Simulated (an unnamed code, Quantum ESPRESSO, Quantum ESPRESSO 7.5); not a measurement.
# vacuum gap of 3.5 Å between two Rh(100) faces: ballistic transmission

Wanted: the transmission near the Fermi level and the conductance of this junction: vacuum gap of 3.5 Å between two Rh(100) faces.

Calculated with Quantum ESPRESSO 7.5; plane-wave DFT, PBE, GBRV ultrasoft pseudopotentials (cross-check by the unnamed code with PAW datasets).

## Step 1: Set-up

The cell holds 16 atoms: 16 Rh. Its edges and angles: a = 2.708 Å, b = 2.708 Å, c = 32.225 Å, α = 90.0°, β = 90.0°, γ = 90.0°. It derives from Rh. Regions: left lead, 8 atoms (8 Rh); right lead, 8 atoms (8 Rh). The structure is stacked along c, and the current runs across the ab planes.

## Step 2: Ground state

One periodic cell holds a stretch of lead, the junction and more lead; the atoms stay as built.

Contents of scf.in:

```
&control
  prefix = 'scf'
  outdir = './out'
  pseudo_dir = './pseudo'
  calculation = 'scf'
  tprnfor = .true.
/
&system
  ibrav = 0
  nat = 16
  ntyp = 1
  ecutwfc = 40
  ecutrho = 200
  occupations = 'smearing'
  smearing = 'mv'
  degauss = 0.01
/
&electrons
  conv_thr = 1e-07
  mixing_beta = 0.25
  electron_maxstep = 120
  mixing_mode = 'local-TF'
/
ATOMIC_SPECIES
  Rh  102.9055  rh_pbe_v1.4.uspp.F.UPF
CELL_PARAMETERS angstrom
  2.70821897194448 0.00000000000000 0.00000000000000
  0.00000000000000 2.70821897194448 0.00000000000000
  0.00000000000000 0.00000000000000 32.22500000000000
ATOMIC_POSITIONS crystal
  Rh  0.000000000000 0.000000000000 0.000000000000
  Rh  0.500000000000 0.500000000000 0.059425911559
  Rh  0.000000000000 0.000000000000 0.118851823119
  Rh  0.500000000000 0.500000000000 0.178277734678
  Rh  0.000000000000 0.000000000000 0.237703646237
  Rh  0.500000000000 0.500000000000 0.297129557797
  Rh  0.000000000000 0.000000000000 0.356555469356
  Rh  0.500000000000 0.500000000000 0.415981380915
  Rh  0.000000000000 0.000000000000 0.524592707525
  Rh  0.500000000000 0.500000000000 0.584018619085
  Rh  0.000000000000 0.000000000000 0.643444530644
  Rh  0.500000000000 0.500000000000 0.702870442203
  Rh  0.000000000000 0.000000000000 0.762296353763
  Rh  0.500000000000 0.500000000000 0.821722265322
  Rh  0.000000000000 0.000000000000 0.881148176881
  Rh  0.500000000000 0.500000000000 0.940574088441
K_POINTS automatic
  9 9 1 0 0 0
```

Launch:

```sh
OMP_NUM_THREADS=1 mpirun -n 4 pw.x -nk 4 -in scf.in > scf.out
```

Log:

```text
Program PWSCF v.7.5 starts
[citation notice left out]

     Parallel version (MPI & OpenMP), running on       4 processor cores
     Number of MPI processes:                 4
     Threads/MPI process:                     1

     MPI processes distributed on     1 nodes
[...]
Current dimensions of program PWSCF are:
     Max number of different atomic species (ntypx) = 10
     Max number of k-points (npk) =  40000
     Max angular momentum in pseudopotentials (lmaxx) =  4
     Message from routine setup:
     using ibrav=0 with symmetry is DISCOURAGED, use correct ibrav instead

     K-points division:     npool     =       4
     Subspace diagonalization in iterative solution of the eigenvalue problem:
     a serial algorithm will be used

     G-vector sticks info
     --------------------
     sticks:   dense  smooth     PW     G-vecs:    dense   smooth      PW
     Sum         421     341    101                76375    54593    9557

     Using Slab Decomposition

     bravais-lattice index     =            0
     lattice parameter (alat)  =       5.1178  a.u.
     unit-cell volume          =    1594.9867 (a.u.)^3
     number of atoms/cell      =           16
     number of atomic types    =            1
     number of electrons       =       240.00
     number of Kohn-Sham states=          144
     kinetic-energy cutoff     =      40.0000  Ry
     charge density cutoff     =     200.0000  Ry
     scf convergence threshold =      1.0E-07
     mixing beta               =       0.2500
     number of iterations used =            8  local-TF  mixing
     Exchange-correlation=  SLA  PW   PBX  PBC
                           (   1   4   3   4   0   0   0)

     celldm(1)=   5.117792  celldm(2)=   0.000000  celldm(3)=   0.000000
     celldm(4)=   0.000000  celldm(5)=   0.000000  celldm(6)=   0.000000

     crystal axes: (cart. coord. in units of alat)
               a(1) = (   1.000000   0.000000   0.000000 )
               a(2) = (   0.000000   1.000000   0.000000 )
               a(3) = (   0.000000   0.000000  11.898964 )

     reciprocal axes: (cart. coord. in units 2 pi/alat)
               b(1) = (  1.000000  0.000000  0.000000 )
               b(2) = (  0.000000  1.000000  0.000000 )
               b(3) = (  0.000000  0.000000  0.084041 )

     PseudoPot. # 1 for Rh read from file:
     ./pseudo/rh_pbe_v1.4.uspp.F.UPF
     Pseudo is Ultrasoft + core correction, Zval = 15.0
     Generated by new atomic code, or converted to UPF format
     Using radial grid of  969 points,  7 beta functions with:
                l(1) =   0
                l(2) =   0
                l(3) =   1
                l(4) =   1
                l(5) =   2
                l(6) =   2
                l(7) =   2
     Q(r) pseudized with  8 coefficients,  rinner =    1.200   1.200   1.200
                                                       1.200   1.200

     atomic species   valence    mass     pseudopotential
     Rh               15.00   102.90550     Rh( 1.00)

      8 Sym. Ops. (no inversion) found

   Cartesian axes

     site n.     atom                  positions (alat units)
         1        Rh     tau(   1) = (   0.0000000   0.0000000   0.0000000  )
         2        Rh     tau(   2) = (   0.5000000   0.5000000   0.7071068  )
         3        Rh     tau(   3) = (   0.0000000   0.0000000   1.4142136  )
         4        Rh     tau(   4) = (   0.5000000   0.5000000   2.1213203  )
         5        Rh     tau(   5) = (   0.0000000   0.0000000   2.8284271  )
         6        Rh     tau(   6) = (   0.5000000   0.5000000   3.5355339  )
         7        Rh     tau(   7) = (   0.0000000   0.0000000   4.2426407  )
         8        Rh     tau(   8) = (   0.5000000   0.5000000   4.9497475  )
         9        Rh     tau(   9) = (   0.0000000   0.0000000   6.2421097  )
        10        Rh     tau(  10) = (   0.5000000   0.5000000   6.9492165  )
        11        Rh     tau(  11) = (   0.0000000   0.0000000   7.6563233  )
        12        Rh     tau(  12) = (   0.5000000   0.5000000   8.3634301  )
        13        Rh     tau(  13) = (   0.0000000   0.0000000   9.0705369  )
        14        Rh     tau(  14) = (   0.5000000   0.5000000   9.7776436  )
        15        Rh     tau(  15) = (   0.0000000   0.0000000  10.4847504  )
        16        Rh     tau(  16) = (   0.5000000   0.5000000  11.1918572  )

     number of k points=    15  Marzari-Vanderbilt smearing, width (Ry)=  0.0100
                       cart. coord. in units 2pi/alat
        k(    1) = (   0.0000000   0.0000000   0.0000000), wk =   0.0246914
        k(    2) = (   0.0000000   0.1111111   0.0000000), wk =   0.0987654
        k(    3) = (   0.0000000   0.2222222   0.0000000), wk =   0.0987654
        k(    4) = (   0.0000000   0.3333333   0.0000000), wk =   0.0987654
        k(    5) = (   0.0000000   0.4444444   0.0000000), wk =   0.0987654
        k(    6) = (   0.1111111   0.1111111   0.0000000), wk =   0.0987654
        k(    7) = (   0.1111111   0.2222222   0.0000000), wk =   0.1975309
        k(    8) = (   0.1111111   0.3333333   0.0000000), wk =   0.1975309
        k(    9) = (   0.1111111   0.4444444   0.0000000), wk =   0.1975309
        k(   10) = (   0.2222222   0.2222222   0.0000000), wk =   0.0987654
[...]
k(   15) = (   0.4444444   0.4444444   0.0000000), wk =   0.0987654

     Dense  grid:    76375 G-vectors     FFT dimensions: (  24,  24, 288)

     Smooth grid:    54593 G-vectors     FFT dimensions: (  24,  24, 250)

     Estimated max dynamical RAM per process >     256.48 MB

     Estimated total dynamical RAM >     969.99 MB

     Initial potential from superposition of free atoms

     starting charge     231.9984, renormalised to     240.0000

     negative rho (up, down):  9.065E-01 0.000E+00
     Starting wfcs are  192 randomized atomic wfcs

     total cpu time spent up to now is        4.9 secs

     per-process dynamical memory:   152.7 Mb

     Self-consistent Calculation

     iteration #  1     ecut=    40.00 Ry     beta= 0.25
     Davidson diagonalization with overlap
     ethr =  1.00E-02,  avg # of iterations =  2.0

     negative rho (up, down):  8.954E-01 0.000E+00

     total cpu time spent up to now is       16.4 secs

     total energy              =   -2740.44341401 Ry
     estimated scf accuracy    <      10.67390145 Ry

     iteration #  2     ecut=    40.00 Ry     beta= 0.25
[...]
negative rho (up, down):  8.885E-01 0.000E+00

[...]
total energy              =   -2738.78951292 Ry
[...]
k = 0.0000 0.2222 0.0000 (  6760 PWs)   bands (ev):

   -27.4031 -27.4030 -27.3944 -27.3938 -27.3800 -27.3556 -27.3250 -27.2904
   -27.2554 -27.2232 -27.1934 -27.1863 -27.1546 -27.1525 -27.1114 -27.1090
   -27.0673 -27.0646 -27.0343 -27.0329 -27.0263 -27.0254 -27.0222 -27.0154
   -26.9995 -26.9887 -26.9796 -26.9611 -26.9588 -26.9379 -26.9337 -26.9169
   -26.9123 -26.8961 -26.8953 -26.8941 -26.8794 -26.8791 -26.8761 -26.8604
   -26.8504 -26.8433 -26.5782 -26.5781 -26.4789 -26.4762 -26.4287 -26.4286
    12.9222  13.0136  13.1583  13.3578  13.5694  13.8138  14.0095  14.0702
    14.1230  14.1807  14.2167  14.2619  14.3127  14.3263  14.7054  14.7482
    14.7901  14.8467  14.9208  15.0507  15.2692  15.5283  15.8030  16.0548
    16.0646  16.1262  16.2076  16.2488  16.2870  16.3718  16.3752  16.5982
    16.6243  16.7294  16.7446  16.8278  16.8562  16.8645  16.9085  16.9170
    16.9216  16.9271  16.9454  16.9501  16.9544  16.9580  16.9924  17.0792
    17.1577  17.2038  17.2851  17.3617  17.5422  17.5650  17.7056  17.7504
    17.8172  17.8623  17.9607  18.1184  18.2162  18.2648  18.3124  18.4583
    18.4781  18.6036  18.6381  18.7199  18.7226  18.7293  18.7735  18.8108
    18.8909  18.9452  18.9620  19.1458  19.2938  19.4340  19.6326  19.6898
    19.7424  19.7972  19.9764  20.0330  20.0944  20.1115  20.1750  20.1811
    20.2022  21.0622  21.1994  22.8533  22.9428  24.7928  24.8753  26.3239

          k = 0.0000 0.3333 0.0000 (  6808 PWs)   bands (ev):

   -27.4436 -27.4399 -27.4349 -27.4263 -27.4134 -27.4004 -27.3836 -27.3679
   -27.3437 -27.3290 -27.2934 -27.2851 -27.2481 -27.2316 -27.2033 -27.1829
   -27.1630 -27.1187 -27.0744 -27.0356 -27.0023 -26.9993 -26.9992 -26.9871
   -26.9810 -26.9771 -26.9697 -26.9591 -26.9561 -26.9532 -26.9424 -26.9341
   -26.9294 -26.9287 -26.9149 -26.9133 -26.9110 -26.9008 -26.8869 -26.8764
   -26.8703 -26.8655 -26.6829 -26.6829 -26.4732 -26.4714 -26.4210 -26.4208
    13.7364  13.7367  13.7941  13.7972  13.8883  13.8956  13.9984  13.9997
    14.1143  14.2425  14.3823  14.5083  14.5899  14.6260  14.9589  15.0254
    15.5147  15.5241  15.5944  15.6753  15.8066  15.8643  16.0050  16.1002
    16.2224  16.3918  16.4045  16.5561  16.6348  16.6941  16.7250  16.7269
    16.7293  16.7335  16.7972  16.8012  16.8188  16.8417  16.8430  16.8504
    16.9189  16.9252  16.9585  17.0151  17.0868  17.0928  17.0993  17.1346
    17.2412  17.2449  17.2936  17.2939  17.4551  17.4947  17.5321  17.5879
    17.7712  17.7986  17.8016  17.8785  18.0755  18.0992  18.1367  18.2893
    18.3072  18.4210  18.6410  18.8889  19.1278  19.1559  19.3411  19.3898
    19.4000  19.4768  19.5337  19.5955  19.6109  19.6966  19.7003  19.7620
    19.8040  19.8741  19.9585  20.0066  20.0662  20.0940  20.1135  20.2237
    20.4652  21.8770  22.1310  23.8132  24.0031  25.6153  25.6806  26.0875

          k = 0.0000 0.4444 0.0000 (  6806 PWs)   bands (ev):

   -27.4996 -27.4967 -27.4907 -27.4825 -27.4698 -27.4562 -27.4414 -27.4236
   -27.4040 -27.3856 -27.3623 -27.3445 -27.3273 -27.2968 -27.1895 -27.1748
   -27.1353 -27.1002 -27.0672 -27.0601 -27.0234 -27.0213 -26.9866 -26.9828
   -26.9762 -26.9762 -26.9566 -26.9538 -26.9418 -26.9404 -26.9355 -26.9337
   -26.9334 -26.9301 -26.9255 -26.9212 -26.9168 -26.9116 -26.9057 -26.9014
   -26.9000 -26.8986 -26.7456 -26.7455 -26.4700 -26.4693 -26.4158 -26.4158
    13.6247  13.6251  13.7137  13.7152  13.8659  13.8696  14.0715  14.0798
    14.3250  14.3473  14.6092  14.6592  14.8867  14.9946  15.3029  15.3069
    15.8180  15.8332  15.8713  15.9876  16.0237  16.0801  16.1459  16.2490
    16.3176  16.3316  16.3640  16.3985  16.4414  16.4465  16.4745  16.4902
    16.5128  16.5200  16.5214  16.5807  16.5939  16.5995  16.7191  16.7303
    16.7304  16.8553  16.8884  16.9069  16.9698  17.0701  17.0974  17.1259
    17.3310  17.3804  17.5549  17.5844  17.6057  17.6651  17.8971  17.9066
    17.9537  17.9862  18.3081  18.5292  18.5858  18.7389  18.8610  18.9023
    19.0118  19.1351  19.1641  19.2244  19.3870  19.4262  19.5095  19.6290
    19.6730  19.7429  19.8197  19.8500  19.9656  19.9826  20.0451  20.0498
    20.2445  20.3113  20.5293  20.6800  20.9305  21.0476  21.3054  21.3634
    21.4546  21.7991  22.0484  22.9422  23.0571  23.5023  23.5152  23.6219

          k = 0.1111 0.1111 0.0000 (  6773 PWs)   bands (ev):

   -27.4351 -27.4287 -27.4095 -27.3842 -27.3511 -27.3083 -27.2622 -27.2143
   -27.1665 -27.1209 -27.1201 -27.1154 -27.1052 -27.0914 -27.0849 -27.0750
   -27.0707 -27.0590 -27.0578 -27.0443 -27.0308 -27.0263 -27.0160 -26.9951
   -26.9925 -26.9871 -26.9585 -26.9582 -26.9565 -26.9299 -26.9247 -26.9195
   -26.9029 -26.8970 -26.8891 -26.8813 -26.8711 -26.8670 -26.8640 -26.8571
   -26.8527 -26.8520 -26.4881 -26.4852 -26.4755 -26.4752 -26.4718 -26.4716
    12.3735  12.5073  12.7167  13.0237  13.3461  13.7631  13.8527  13.9319
    14.0681  14.0861  14.2048  14.2512  14.2584  14.3486  14.3860  14.4724
    14.4930  14.5465  14.6261  14.8082  14.9059  15.0073  15.0262  15.2220
    15.4351  15.6476  15.8304  15.9845  16.0797  16.1239  16.1331  16.6622
    16.7240  16.7319  16.7588  16.8622  16.8664  16.8702  16.8781  16.8923
    16.9055  16.9316  16.9653  16.9676  16.9704  17.0086  17.1828  17.4085
    17.4344  17.5936  17.7162  17.9186  17.9241  17.9894  18.0260  18.0579
    18.1027  18.1300  18.1514  18.1748  18.2818  18.3250  18.3603  18.3967
    18.4726  18.5140  18.7027  18.7118  18.7396  18.7895  18.9017  18.9281
    18.9861  19.1378  19.1705  19.3555  19.3801  19.3973  19.4697  19.4807
    19.5205  19.5949  19.6171  19.8113  20.0088  20.0118  20.1077  20.2878
    20.4228  20.8475  20.9072  22.1592  22.1914  23.6723  23.8348  24.8603

[...]
the Fermi energy is    19.5025 ev

!    total energy              =   -2739.08176884 Ry
     estimated scf accuracy    <       0.00000005 Ry
     smearing contrib. (-TS)   =      -0.00067466 Ry
     internal energy E=F+TS    =   -2739.08109418 Ry

     The total energy is F=E-TS. E is the sum of the following terms:
     one-electron contribution =   -1101.78554530 Ry
     hartree contribution      =     753.62868085 Ry
     xc contribution           =    -478.77783833 Ry
     ewald contribution        =   -1912.14639139 Ry

     convergence has been achieved in  12 iterations

     negative rho (up, down):  9.348E-01 0.000E+00

     Forces acting on atoms (cartesian axes, Ry/au):

     atom    1 type  1   force =     0.00000000    0.00000000   -0.00002551
     atom    2 type  1   force =     0.00000000    0.00000000   -0.00043637
     atom    3 type  1   force =     0.00000000    0.00000000    0.00123805
     atom    4 type  1   force =     0.00000000    0.00000000   -0.00020961
     atom    5 type  1   force =     0.00000000    0.00000000   -0.00292545
     atom    6 type  1   force =     0.00000000    0.00000000    0.00249163
     atom    7 type  1   force =     0.00000000    0.00000000    0.02188695
     atom    8 type  1   force =     0.00000000    0.00000000    0.00349849
     atom    9 type  1   force =     0.00000000    0.00000000   -0.00348890
     atom   10 type  1   force =     0.00000000    0.00000000   -0.02188628
     atom   11 type  1   force =     0.00000000    0.00000000   -0.00249626
     atom   12 type  1   force =     0.00000000    0.00000000    0.00292160
     atom   13 type  1   force =     0.00000000    0.00000000    0.00021214
     atom   14 type  1   force =     0.00000000    0.00000000   -0.00123953
     atom   15 type  1   force =     0.00000000    0.00000000    0.00043456
     atom   16 type  1   force =     0.00000000    0.00000000    0.00002448

     Total force =     0.031867     Total SCF correction =     0.001346

[...]
=------------------------------------------------------------------------------=
   JOB DONE.
=------------------------------------------------------------------------------=
```

It took 2.2 min on 4 MPI ranks of Arm Neoverse V2, shared host; peak memory 1.1 GiB; 8.7 min of CPU time.

This step gave:

| Quantity | Value |
| --- | --- |
| free energy | -37267.1060 eV |
| Fermi energy | 19.50 eV |

The program's own clock; routines nest. Time by routine:

```
     routine  wall time (s)  calls
       PWSCF          130.1      1
   electrons          122.9      1
     c_bands          106.9     12
     cegterg            102     48
       h_psi           54.7    149
        fftw           31.3  39124
    vloc_psi          28.56    149
      calbec          20.07    213
    sum_band          13.35     12
       s_psi          12.82    149
  add_vuspsi          12.82    149
h_psi:calbec          12.76    149
    init_run           4.77      1
     wfcinit            4.4      1
```

The run needed 12 iterations to bring the estimated error under 1e-07 Ry; the largest force on any atom, held or free, is 0.56 eV/Å.

(Continued in part 2 of 4.)

[Logs are printed without paths, hosts, clocks, repeated set-up lines and the standing remarks that a program may print on its own settings, such as how far it seeks lower states.]

[Hosts, paths, dates, database ids (printed as entryN), source tags and the programs' standing remarks are cut or masked in the printed files.]

[Maps of the electrostatic potential energy from the unnamed code leave out the sawtooth potential of an applied field or a dipole correction, so their vacuum need not be flat; planar profiles and work functions include it.]
